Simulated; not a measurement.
**Alpha-In2Te3 ferroelectric layer monolayer in a perpendicular field**

What dipole does a perpendicular field induce in the alpha-In2Te3 ferroelectric layer monolayer, and does the gap follow? A positive field points along +c.

Program: an electronic-structure code. Level of theory: plane-wave DFT, PBE-D3(BJ), built-in PAW. Results are calculated unless marked as measured.

**1. Set-up**

The cell holds 5 atoms: 3 Te and 2 In. Its edges and angles: a = 4.400 Å, b = 4.400 Å, c = 45.752 Å, α = 90.0°, β = 90.0°, γ = 120.0°. Vacuum lies along c.

**2. Relaxation**

The starting cell is a guess, so the in-plane lattice and the atoms are relaxed first, with the slab cut off from its images along the normal.

Input file input.yaml:

```yaml
crystal:
  lattice:
    - [4.4, 0.0, 0.0]
    - [-2.2, 3.8105117767, 0.0]
    - [0.0, 0.0, 45.7523847111]
  atoms:
    - { symbol: Te, position: [0.0, 0.0, 0.4196502569] }
    - { symbol: In, position: [0.3333333333, 0.6666666667, 0.4511199784] }
    - { symbol: Te, position: [0.3333333333, 0.6666666667, 0.5123189742] }
    - { symbol: In, position: [0.6666666667, 0.3333333333, 0.5530287628] }
    - { symbol: Te, position: [0.0, 0.0, 0.5803497431] }
  periodic: [true, true, false]
kpoints:
  mp_grid: { grid: [12, 12, 1] }
hamiltonian:
  xc: pbe
  dispersion: d3bj
scf:
  occupations: { method: fermi_dirac, width: 0.05 }
  convergence: { dr2_threshold: 1.0e-09 }
relax:
  f_tol: 0.004
  max_steps: 90
  cell: {}
output:
  write_potential: true
  write_density: true
  volumetric_format: npy
```

On the command line:

```
$ dft run input.yaml --threads 4 --pin off --max-ram 6144MiB --backend cpu --events-out ev --progress --plain --runs-dir out
```

Numbers of over 12 decimals in the logs are rounded to 6 here.

Log:

```text
Warning: relax.cell: scf.convergence.dr2_threshold = 1e-9 eV is looser than the 1.66054889835e-10 eV advised for a relaxation that steers and ends on the stress (1e-10 eV for each atom of the cell: 5, times the square of relax.cell.stress_2d_tol = 0.05 N/m over 17.4 Å (the atoms' height at the walk's start and 5 Å past either face), 2.881e-2 GPa, over a crystal's default 0.05). What an SCF threshold leaves in a stress goes as its square root, and in the free energy as the threshold itself, and one threshold admits the most on a small cell: [figures from the program's tests cut] Set scf.convergence.dr2_threshold to 1.66054889835e-10 eV or tighter. [rest of the remark cut]
Engine: dft, x86_64-unknown-linux-gnu
Pseudopotentials: kind: paw
Pseudopotential: Te, paw, valence charge 16, recommended cutoff 420 eV (normal), Te.paw
Pseudopotential: In, paw, valence charge 13, recommended cutoff 420 eV (normal), In.paw
Functional definition: PBE
  parameter kappa = 0.804
  parameter beta = 0.066725
  exchange = pbe_x(kappa = kappa, mu = beta*pi^2/3)
  correlation = pbe_c(beta = beta)
Crystal: 5 atoms, lattice volume = 767.096 Å³
Basis set: ecut = 420 eV, 15135 PW (Γ), exchange–correlation on 60×60×640 points (8 copies of the dense FFT grid, shifted against one another)
Bands: 45, of which v1, the nominal top of the filled ones, is band 37 counted from 1 (36 counted from 0)
Symmetry: 6 space group operations
Space group: P3m1 (ITA 156), of the structure as read, at distance tolerance 9.2e-5 Å
k-points: 19 of 144 (time reversal used)
Non-local potential: Te, projectors of the file, l = 0: 2, l = 1: 2, l = 2: 2, l = 3: 2
Non-local potential: In, projectors of the file, l = 0: 2, l = 1: 2, l = 2: 2, l = 3: 2
PAW form: soft (Blöchl's): semilocal exchange-correlation on the pseudo side does not see the compensation charge
PAW one-centre angular grid: Te, 590 points (default); XC on 64 Gauss nodes
PAW one-centre angular grid: In, 590 points (default); XC on 64 Gauss nodes
Initial density: superposition of atomic densities (neutral atoms: chi_scale 0, normalization atom), corrected by the library's trained network
Initial wavefunctions: pseudopotential atomic-orbital guess
Functional: x = pbe(κ = 0.804, μ = 0.219515), c = pbe(β = 0.066725)
SCF iter   1: F=—  HF=-32138.142026 eV  |F-HF|=—  |Δ(HF+E_count)|=         —  Δρ=8.70e-4  dr2=6.58e-2  ethr=1.77e-3  ⟨swp⟩=13.3  Hψ=5094  notcnv=0  defer=22
preconditioner: auto → Resta (q_TF=auto, 1.848 Å⁻¹)  ε∞=1.5  [insulator: Δε(μ)=0.755 eV  Ē_g=12.727 eV  σ=0.050 eV  W_gap=1.00  n_scr=104 (ndim 8)  ℏωp=8.9 eV  f_vac=0.752  D(μ)=0.00/eV (n_scr^D=0)  ε∞_Penn≈1.5  vacuum switching on, ρ_ref=1.2e-2 e/Å³]
SCF iter   2: F=—  HF=-32138.176962 eV  |F-HF|=—  |Δ(HF+E_count)|=   3.49e-2  Δρ=1.62e-3  dr2=6.50e-1  ethr=8.89e-5  ⟨swp⟩=5.7  Hψ=2096  notcnv=0  defer=33
SCF iter   3: F=—  HF=-32138.133867 eV  |F-HF|=—  |Δ(HF+E_count)|=   4.31e-2  Δρ=4.46e-4  dr2=3.23e-2  ethr=8.89e-5  ⟨swp⟩=4.9  Hψ=1716  notcnv=0  defer=41
SCF iter   4: F=—  HF=-32138.131708 eV  |F-HF|=—  |Δ(HF+E_count)|=   2.16e-3  Δρ=2.32e-4  dr2=1.24e-3  ethr=4.36e-5  ⟨swp⟩=2.3  Hψ=1051  notcnv=0  defer=39
SCF iter   5: F=—  HF=-32138.131821 eV  |F-HF|=—  |Δ(HF+E_count)|=   1.13e-4  Δρ=1.07e-4  dr2=1.16e-4  ethr=1.67e-6  ⟨swp⟩=3.1  Hψ=1282  notcnv=0  defer=39
SCF iter   6: F=—  HF=-32138.131911 eV  |F-HF|=—  |Δ(HF+E_count)|=   8.96e-5  Δρ=3.97e-5  dr2=2.33e-5  ethr=1.56e-7  ⟨swp⟩=2.9  Hψ=1568  notcnv=0  defer=39
SCF iter   7: F=—  HF=-32138.131923 eV  |F-HF|=—  |Δ(HF+E_count)|=   1.21e-5  Δρ=1.35e-5  dr2=2.28e-6  ethr=3.15e-8  ⟨swp⟩=2.6  Hψ=1359  notcnv=0  defer=39
SCF iter   8: F=—  HF=-32138.132029 eV  |F-HF|=—  |Δ(HF+E_count)|=   1.06e-4  Δρ=4.56e-6  dr2=2.88e-7  ethr=3.08e-9  ⟨swp⟩=2.9  Hψ=1593  notcnv=0  defer=39
SCF iter   9: F=—  HF=-32138.132029 eV  |F-HF|=—  |Δ(HF+E_count)|=   1.91e-7  Δρ=1.98e-6  dr2=3.96e-8  ethr=3.89e-10  ⟨swp⟩=3.0  Hψ=1698  notcnv=0  defer=39
SCF iter  10: F=—  HF=-32138.132029 eV  |F-HF|=—  |Δ(HF+E_count)|=   9.98e-8  Δρ=6.00e-7  dr2=3.26e-9  ethr=5.35e-11  ⟨swp⟩=3.8  Hψ=1928  notcnv=0  defer=39
SCF iter  11: F=-32138.132029 eV  HF=-32138.132029 eV  |F-HF|=9.90e-10  |Δ(HF+E_count)|=   7.76e-9  Δρ=1.74e-7  dr2=8.27e-10  ethr=1.35e-12  ⟨swp⟩=11.1  Hψ=5672  notcnv=0
SCF 1 converged in 11 iterations: F = -32138.132029 eV  dr2 = 8.27e-10
  greatest PAW one-centre occupation: 0.998 electrons in one spin orbital (limit 2), on the Te atom at site 2 (counted from 0), in its partial waves of l = 2
relax step   1: F+E_penalty+E_count = -32138.13202894 eV  Δ(F+E_penalty+E_count) = +0.000e0 eV  max|allowed force component| = 1.133e0 eV/Å  Δτ_max = 0.0000 Å  P = -0.642 N/m  Ω = 767.096 Å³  fix = [c, alpha, beta]  reactions: c -0.000 N/m  (11 SCF iters, accepted)
Crystal: 5 atoms, lattice volume = 758.779 Å³
Basis set: ecut = 420 eV, 14955 PW (Γ), exchange–correlation on 60×60×640 points (8 copies of the dense FFT grid, shifted against one another)
Initial density: handed on by an earlier stage of this run
Initial wavefunctions: those handed on with the density
iter 1 solved again at ethr=8.98e-4 eV; its pass at ethr=3.10e-3 eV (dr2=6.65e-1 eV) is discarded
SCF iter   1: F=—  HF=-32138.292634 eV  |F-HF|=—  |Δ(HF+E_count)|=         —  Δρ=3.55e-3  dr2=6.70e-1  ethr=8.98e-4  ⟨swp⟩=2.4  Hψ=4892  notcnv=0
preconditioner: auto → Resta (q_TF=auto, 1.851 Å⁻¹)  ε∞=1.5  [insulator: Δε(μ)=0.673 eV  Ē_g=12.728 eV  σ=0.050 eV  W_gap=1.00  n_scr=92 (ndim 8)  ℏωp=8.9 eV  f_vac=0.751  D(μ)=0.01/eV (n_scr^D=0)  ε∞_Penn≈1.5  vacuum switching on, ρ_ref=1.2e-2 e/Å³]
SCF iter   2: F=—  HF=-32139.174622 eV  |F-HF|=—  |Δ(HF+E_count)|=   8.82e-1  Δρ=1.07e-2  dr2=4.25e1  ethr=8.98e-4  ⟨swp⟩=5.6  Hψ=2530  notcnv=0  defer=43  recentre
preconditioner: auto → LDOS  [metal: Δε(μ)=0.043 eV  Ē_g=12.451 eV  σ=0.050 eV  W_gap=0.21  n_scr=92 (ndim 8)  ℏωp=8.9 eV  f_vac=0.751  D(μ)=4.30/eV (n_scr^D=14)  β→1.0]
SCF iter   3: F=—  HF=-32138.270816 eV  |F-HF|=—  |Δ(HF+E_count)|=   9.04e-1  Δρ=2.92e-3  dr2=5.07e-1  ethr=8.98e-4  ⟨swp⟩=5.7  Hψ=1653  notcnv=0  defer=34
SCF iter   4: F=—  HF=-32138.235234 eV  |F-HF|=—  |Δ(HF+E_count)|=   3.56e-2  Δρ=2.30e-3  dr2=1.55e-1  ethr=6.85e-4  ⟨swp⟩=3.3  Hψ=1244  notcnv=0  defer=43
SCF iter   5: F=—  HF=-32138.213585 eV  |F-HF|=—  |Δ(HF+E_count)|=   2.16e-2  Δρ=8.39e-4  dr2=3.12e-2  ethr=2.10e-4  ⟨swp⟩=4.7  Hψ=1416  notcnv=0  defer=46
SCF iter   6: F=—  HF=-32138.214866 eV  |F-HF|=—  |Δ(HF+E_count)|=   1.28e-3  Δρ=4.49e-4  dr2=5.81e-2  ethr=4.21e-5  ⟨swp⟩=3.6  Hψ=1523  notcnv=0  defer=33
[...]
SCF iter   9: F=—  HF=-32138.294531 eV  |F-HF|=—  |Δ(HF+E_count)|=   9.41e-9  Δρ=1.44e-6  dr2=2.67e-8  ethr=1.06e-9  ⟨swp⟩=2.3  Hψ=1105  notcnv=0  defer=41
SCF iter  10: F=—  HF=-32138.294531 eV  |F-HF|=—  |Δ(HF+E_count)|=   1.47e-8  Δρ=4.80e-7  dr2=2.58e-9  ethr=3.61e-11  ⟨swp⟩=3.3  Hψ=1720  notcnv=0  defer=41
SCF iter  11: F=-32138.294531 eV  HF=-32138.294531 eV  |F-HF|=4.37e-11  |Δ(HF+E_count)|=   1.17e-9  Δρ=1.40e-7  dr2=2.57e-10  ethr=1.35e-12  ⟨swp⟩=10.8  Hψ=5658  notcnv=0
SCF 3 converged in 11 iterations: F = -32138.294531 eV  dr2 = 2.57e-10
relax step   3: F+E_penalty+E_count = -32138.29453069 eV  Δ(F+E_penalty+E_count) = -8.387e-2 eV  max|allowed force component| = 5.749e-2 eV/Å  Δτ_max = 0.1089 Å  P = -0.634 N/m  Ω = 754.720 Å³  energy of the carried Pulay correction = +5.324e-4 eV  fix = [c, alpha, beta]  reactions: c -0.000 N/m  (11 SCF iters, accepted)
[...]
relax step   4: F+E_penalty+E_count = -32138.29934921 eV  Δ(F+E_penalty+E_count) = -4.819e-3 eV  max|allowed force component| = 3.354e-2 eV/Å  Δτ_max = 0.0208 Å  P = -0.282 N/m  Ω = 747.162 Å³  energy of the carried Pulay correction = +8.647e-4 eV  fix = [c, alpha, beta]  reactions: c -0.000 N/m  (10 SCF iters, accepted)
[...]
relax step   5: F+E_penalty+E_count = -32138.30055202 eV  Δ(F+E_penalty+E_count) = -1.203e-3 eV  max|allowed force component| = 9.361e-3 eV/Å  Δτ_max = 0.0032 Å  P = +0.014 N/m  Ω = 742.337 Å³  energy of the carried Pulay correction = +1.080e-3 eV  fix = [c, alpha, beta]  reactions: c +0.000 N/m  (9 SCF iters, accepted)
[...]
relax step   6: F+E_penalty+E_count = -32138.30055725 eV  Δ(F+E_penalty+E_count) = -5.226e-6 eV  max|allowed force component| = 4.520e-3 eV/Å  Δτ_max = 0.0015 Å  P = +0.003 N/m  Ω = 742.390 Å³  energy of the carried Pulay correction = +1.077e-3 eV  fix = [c, alpha, beta]  reactions: c +0.000 N/m  (7 SCF iters, accepted)
[...]
relax step   7: F+E_penalty+E_count = -32138.30055779 eV  Δ(F+E_penalty+E_count) = -5.386e-7 eV  max|allowed force component| = 3.991e-4 eV/Å  Δτ_max = 0.0003 Å  P = +0.001 N/m  Ω = 742.402 Å³  energy of the carried Pulay correction = +1.077e-3 eV  fix = [c, alpha, beta]  reactions: c +0.000 N/m  (6 SCF iters, accepted)
Initial wavefunctions: pseudopotential atomic-orbital guess (no wavefunctions were taken with the density)
iter 1 solved again at ethr=1.39e-6 eV; its pass at ethr=3.10e-3 eV (dr2=1.03e-3 eV) is discarded
SCF iter   1: F=—  HF=-32138.299377 eV  |F-HF|=—  |Δ(HF+E_count)|=         —  Δρ=2.15e-5  dr2=6.47e-7  ethr=1.39e-6  ⟨swp⟩=4.7  Hψ=8037  notcnv=0
eigensolver tolerance schedule: the retry pair's looser diagonalisation over-reported the residual by 1591.87 of it (diagonalisation noise at 2.51 of the residual, at the tolerance the schedule requests for it); recorded, not acted on — ethr = c·dr2/N_el stays at c = 1.0e-1
preconditioner: auto → Resta (q_TF=auto, 1.858 Å⁻¹)  ε∞=1.5  [insulator: Δε(μ)=0.717 eV  Ē_g=12.780 eV  σ=0.050 eV  W_gap=1.00  n_scr=92 (ndim 8)  ℏωp=9.0 eV  f_vac=0.751  D(μ)=0.00/eV (n_scr^D=0)  ε∞_Penn≈1.5  vacuum switching on, ρ_ref=1.2e-2 e/Å³]
SCF iter   2: F=—  HF=-32138.299489 eV  |F-HF|=—  |Δ(HF+E_count)|=   1.12e-4  Δρ=9.92e-6  dr2=1.82e-7  ethr=8.74e-10  ⟨swp⟩=4.3  Hψ=2692  notcnv=0
SCF iter   3: F=—  HF=-32138.299489 eV  |F-HF|=—  |Δ(HF+E_count)|=   2.34e-7  Δρ=3.59e-6  dr2=5.68e-7  ethr=2.46e-10  ⟨swp⟩=3.4  Hψ=1657  notcnv=0
SCF iter   4: F=—  HF=-32138.299489 eV  |F-HF|=—  |Δ(HF+E_count)|=   5.23e-8  Δρ=2.85e-6  dr2=1.19e-6  ethr=2.46e-10  ⟨swp⟩=2.4  Hψ=1269  notcnv=0
SCF iter   5: F=—  HF=-32138.299489 eV  |F-HF|=—  |Δ(HF+E_count)|=   7.27e-8  Δρ=1.02e-6  dr2=3.45e-8  ethr=2.46e-10  ⟨swp⟩=2.2  Hψ=1000  notcnv=0
SCF iter   6: F=—  HF=-32138.299489 eV  |F-HF|=—  |Δ(HF+E_count)|=   3.16e-9  Δρ=3.91e-7  dr2=1.43e-9  ethr=4.66e-11  ⟨swp⟩=2.3  Hψ=1207  notcnv=0
SCF iter   7: F=-32138.299489 eV  HF=-32138.299489 eV  |F-HF|=5.09e-11  |Δ(HF+E_count)|=  4.51e-10  Δρ=1.63e-7  dr2=2.48e-10  ethr=1.35e-12  ⟨swp⟩=14.4  Hψ=6283  notcnv=0
SCF 8 converged in 7 iterations: F = -32138.299489 eV  dr2 = 2.48e-10
relax step   8: F+E_penalty+E_count = -32138.29948942 eV  Δ(F+E_penalty+E_count) = +1.068e-3 eV  max|allowed force component| = 4.543e-4 eV/Å  Δτ_max = 0.0000 Å  P = -0.001 N/m  Ω = 742.402 Å³  fix = [c, alpha, beta]  reactions: c -0.000 N/m  stress off target by 6.55e-4 N/m on what of the cell is left free  SCF on the basis re-selected at this cell (its energy is not comparable with the rows above)  (7 SCF iters)
basis re-selected at this cell: Δ(F+E_penalty+E_count) = +1.068e-3 eV, ΔP = -0.001 N/m vs the last step (what re-selecting the basis moved, of the pressure what is left beyond the Pulay correction that the steps carried, after the strain that the cell walked since its last selection, with what the two solves' SCF thresholds leave and, on support functions, any second-order correction that the steps lacked; it is no m [...]
SCF converged after 7 iterations
Free energy (F): -32138.299489 eV
Harris-Foulkes:  -32138.299489 eV  (|F-HF|=5.09e-11)
Internal energy: -32138.299432 eV  (E = F + TS)
E sigma→0 (E₀):  -32138.299461 eV
Entropy (-TS):   -0.000058 eV (-0.012 meV/atom)
Fermi energy:    -4.622460 eV
--- Per-component energies (eV) ---
  E_band       = -1859.647536
  E_kinetic    = 1026.400982
  E_local      = -256793.775113  (includes V_loc(G=0)·N_el)
  E_nonlocal   = -195.007243
  E_hartree    = 128180.765608
  E_xc         = -801.683325
  E_vxc        = -508.629567  (∫ρ·V_xc dr)
  E_paw        = -22299.093353  (= ΣΔE_a)
  E_vpaw       = -1750.169367  (= ΣTr[D̂ρ^β])
  E_aug_tail   = -0.000520  (compensation charges beyond the density's cutoff)
  E_ewald      = 118745.505251
  E_disp       = -1.411719  (pairwise vdW)
  E_smearing   = -0.000058  (= −TS)
  E_closure    = -0.000000  (closes the sum)
  Σ components = -32138.299489   (vs F -32138.299489, Δ=0.00e0)
--- Forces (eV/Å), atoms counted from 1 ---
  atom   1  Te     0.00000000    -0.00000000    -0.00000918
  atom   2  In     0.00000000     0.00000000     0.00024629
  atom   3  Te     0.00000000    -0.00000000    -0.00045385
  atom   4  In     0.00000000     0.00000000     0.00001520
  atom   5  Te     0.00000000     0.00000000     0.00020388
  max |Σ_I F_I| component: 2.34e-6 eV/Å
--- 2D stress c σ (N/m, compression-positive) ---
       -0.000655      -0.000000      -0.000000
       -0.000000      -0.000655       0.000000
       -0.000000       0.000000      -0.000000
  P = ½ c Tr σ = -0.0007 N/m
--- Band table (eV; the first three rows and the last of 19) ---
  k-point 0: bands = [... 33 lower, -5.3817, -5.3817, -5.1394, -5.1394, -4.2993, -3.4906, -2.0191, -1.4097, ... 4 higher]
  k-point 1: bands = [... 33 lower, -5.8437, -5.5943, -5.3729, -5.0491, -3.9571, -3.1600, -1.7727, -1.6301, ... 4 higher]
  k-point 2: bands = [... 33 lower, -6.1906, -5.9446, -5.8138, -5.0160, -3.6219, -2.9349, -2.0622, -1.3133, ... 4 higher]
  k-point 18: bands = [... 33 lower, -7.4138, -7.1056, -6.7075, -5.5200, -3.5422, -3.3618, -1.8420, -1.0241, ... 4 higher]
  the weakly bound empty levels are not read free of the cell's end (no_gap_told)
--- Relaxed structure (7 steps of the walk, 7 accepted, 1 SCFs on fresh bases) ---
  F+E_penalty+E_count = -32138.29948942 eV   max|allowed force component| = 4.543e-4 eV/Å   (the final SCF, on the basis selected at the relaxed cell)
  cell:  # Å, volume = 742.4018 Å³
    - [4.328599, 0, 0]
    - [-2.164299, 3.748676, 0]
    - [0, 0, 45.7523847111]
  atoms:
    - { symbol: Te, position: [-1.36566937263821e-17, -3.330669073907782e-17, 0.421140] }
    - { symbol: In, position: [0.333333, 0.666667, 0.451369] }
    - { symbol: Te, position: [0.333333, 0.666667, 0.511129] }
    - { symbol: In, position: [0.666667, 0.333333, 0.550189] }
    - { symbol: Te, position: [-1.303973053049017e-17, -3.330669073907782e-17, 0.582641] }
```

The job ended after 92 s (4 threads of Intel Xeon Platinum 8488C (Sapphire Rapids), shared host; peak memory 1.5 GiB).

The steps of the relaxation:

| step | energy less that of the first step (eV) | largest force component (eV/Å) | volume (Å³) |
| --- | --- | --- | --- |
| 1 | 0.0000 | 1.1332 | 767.10 |
| 2 | -0.0786 | 0.8430 | 758.78 |
| 3 | -0.1625 | 0.0575 | 754.72 |
| 4 | -0.1673 | 0.0335 | 747.16 |
| 5 | -0.1685 | 0.0094 | 742.34 |
| 6 | -0.1685 | 0.0045 | 742.39 |
| 7 | -0.1685 | 0.0004 | 742.40 |
| 8* | -0.1675 | 0.0005 | 742.40 |

Relaxation steps marked * repeat the geometry before them on a plane-wave basis chosen anew for their cell, so energy and pressure can jump there.

Forces are held to the 6 operations that the run works with; a distortion that breaks them can't arise in this run.

| cell as run | before | after | change |
| --- | --- | --- | --- |
| a (Å) | 4.400 | 4.329 | -1.6 % |
| b (Å) | 4.400 | 4.329 | -1.6 % |

The atoms that moved most (Å, along periodic axes as changes of fractional coordinates times the final cell, across vacuum about the mean position):

| atom | dx | dy | dz | length |
| --- | --- | --- | --- | --- |
| In4 | 0.000 | 0.000 | -0.130 | 0.130 |
| Te5 | 0.000 | 0.000 | 0.105 | 0.105 |
| Te1 | 0.000 | 0.000 | 0.068 | 0.068 |
| Te3 | 0.000 | 0.000 | -0.054 | 0.054 |
| In2 | 0.000 | 0.000 | 0.011 | 0.011 |

The relaxed structure:

```xyz
5
Lattice="4.3286 0.0000 0.0000 -2.1643 3.7487 0.0000 0.0000 0.0000 45.7524" Properties=species:S:1:pos:R:3
Te    0.0000    0.0000   19.2681
In    0.0000    2.4991   20.6512
Te    0.0000    2.4991   23.3854
In    2.1643    1.2496   25.1725
Te    0.0000    0.0000   26.6572
```

The lattice constant a goes from 4.400 to 4.329 Å.

[end of part 1 of 2]

[Logs are printed without paths, hosts, clocks, repeated set-up lines and the standing remarks that a program may print on its own settings, such as how far it seeks lower states.]

[Hosts, paths, dates, database ids (printed as entryN), source tags and the programs' standing remarks are cut or masked in the printed files.]

[Maps of the electrostatic potential energy from the program leave out the sawtooth potential of an applied field or a dipole correction, so their vacuum need not be flat; planar profiles and work functions include it.]
